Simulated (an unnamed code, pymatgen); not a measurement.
**Ga2Re2B3: diffraction from a script**

Wanted: positions, intensities and indices of the lines of Ga2Re2B3. The structure is made up (other elements in a known structure type) and was relaxed with DFT (PBE) in that symmetry; it need not be stable.

Library: pymatgen 2026.9.24; kinematic powder neutron diffraction, constant wavelength, bound coherent scattering lengths of natural elements, Lorentz factor 1/(sin² θ cos θ), nuclear scattering alone.

## Run 1: neutrons of λ = 2.41 Å (absorption by B left out)

File sample.cif:

```cif
data_sample
_cell_length_a 2.98175
_cell_length_b 2.98175
_cell_length_c 31.62498
_cell_angle_alpha 90.0000
_cell_angle_beta 90.0000
_cell_angle_gamma 120.0000
_space_group_name_H-M_alt 'R-3m'
_space_group_IT_number 166
loop_
_space_group_symop_operation_xyz
  'x,y,z'
  '-x,-y,-z'
  '-y,x-y,z'
  'y,-x+y,-z'
  '-x+y,-x,z'
  'x-y,x,-z'
  'y,x,-z'
  '-y,-x,z'
  'x-y,-y,-z'
  '-x+y,y,z'
  '-x,-x+y,-z'
  'x,x-y,z'
  'x+666667/1000000,y+333333/1000000,z+333333/1000000'
  '-x+666667/1000000,-y+333333/1000000,-z+333333/1000000'
  '-y+666667/1000000,x-y+333333/1000000,z+333333/1000000'
  'y+666667/1000000,-x+y+333333/1000000,-z+333333/1000000'
  '-x+y+666667/1000000,-x+333333/1000000,z+333333/1000000'
  'x-y+666667/1000000,x+333333/1000000,-z+333333/1000000'
  'y+666667/1000000,x+333333/1000000,-z+333333/1000000'
  '-y+666667/1000000,-x+333333/1000000,z+333333/1000000'
  'x-y+666667/1000000,-y+333333/1000000,-z+333333/1000000'
  '-x+y+666667/1000000,y+333333/1000000,z+333333/1000000'
  '-x+666667/1000000,-x+y+333333/1000000,-z+333333/1000000'
  'x+666667/1000000,x-y+333333/1000000,z+333333/1000000'
  'x+333333/1000000,y+666667/1000000,z+666667/1000000'
  '-x+333333/1000000,-y+666667/1000000,-z+666667/1000000'
  '-y+333333/1000000,x-y+666667/1000000,z+666667/1000000'
  'y+333333/1000000,-x+y+666667/1000000,-z+666667/1000000'
  '-x+y+333333/1000000,-x+666667/1000000,z+666667/1000000'
  'x-y+333333/1000000,x+666667/1000000,-z+666667/1000000'
  'y+333333/1000000,x+666667/1000000,-z+666667/1000000'
  '-y+333333/1000000,-x+666667/1000000,z+666667/1000000'
  'x-y+333333/1000000,-y+666667/1000000,-z+666667/1000000'
  '-x+y+333333/1000000,y+666667/1000000,z+666667/1000000'
  '-x+333333/1000000,-x+y+666667/1000000,-z+666667/1000000'
  'x+333333/1000000,x-y+666667/1000000,z+666667/1000000'
loop_
_atom_site_label
_atom_site_type_symbol
_atom_site_fract_x
_atom_site_fract_y
_atom_site_fract_z
_atom_site_occupancy
  Re1 Re 0.000000 0.000000 0.95126 1
  Ga1 Ga 0.000000 0.000000 0.78377 1
  B1 B 0.666667 0.333333 0.833333 1
  B2 B 0.000000 0.000000 0.66678 1
```

run.py:

```python
from pymatgen.analysis.diffraction.neutron import NDCalculator
from pymatgen.core import Structure

s = Structure.from_file("sample.cif")
print(s.composition.formula, "|", len(s), "sites | density %.3f g/cm^3" % s.density)
calc = NDCalculator(wavelength=2.41, debye_waller_factors={"Re": 0.35, "Ga": 0.44, "B": 0.76})
pat = calc.get_pattern(s, two_theta_range=(5, 90))
print("2theta      d       I   hkl x multiplicity")
for tt, d, i, hkls in zip(pat.x, pat.d_hkls, pat.y, pat.hkls):
    if i >= 1:
        print("%7.3f %7.4f %7.2f  " % (tt, d, i) + " ".join("(" + " ".join(map(str, h["hkl"])) + ")x%d" % h["multiplicity"] for h in hkls))
```

```console
$ python run.py
```

```text
Ga6 Re6 B9 | 21 sites | density 11.135 g/cm^3
2theta      d       I   hkl x multiplicity
 13.127 10.5417   32.53  (0 0 0 3)x2
 26.431  5.2708    6.13  (0 0 0 6)x2
 54.417  2.6354    5.43  (0 0 0 12)x2
 55.835  2.5737   10.85  (1 0 -1 1)x12
 58.800  2.4547   24.28  (1 0 -1 4)x12
 65.026  2.2419  100.00  (1 0 -1 7)x12
 67.750  2.1619   20.08  (1 0 -1 8)x12
 74.090  2.0002    7.88  (1 0 -1 10)x12
 77.693  1.9211   97.63  (1 0 -1 11)x12
 85.769  1.7707   16.91  (1 0 -1 13)x12
 86.605  1.7569   30.48  (0 0 0 18)x2
```

Run time: 1.7 s on 4 threads of Intel(R) Xeon(R) Platinum 8488C (Sapphire Rapids), with other jobs on the host, peak memory 0.16 GiB.

11 lines are printed; the strongest is 107 at 65.03° (d = 2.242 Å).

**Reading.** The cell of run 1 is trigonal, R-3m. All indices obey -h+k+l=3n, so the lattice is rhombohedrally centred (R). The space group sets no further condition on zones or rows. Absences alone leave R3, R-3, R32, R3m and R-3m; intensities must choose among them. pymatgen writes hexagonal indices with four numbers and prints one member of each family of equal d, which need not be the member that the centring allows; its multiplicities count absent members too.

[Logs are printed without paths, hosts, clocks, repeated set-up lines and the standing remarks that a program may print on its own settings, such as how far it seeks lower states.]

[A formula made up here can match a known compound.]
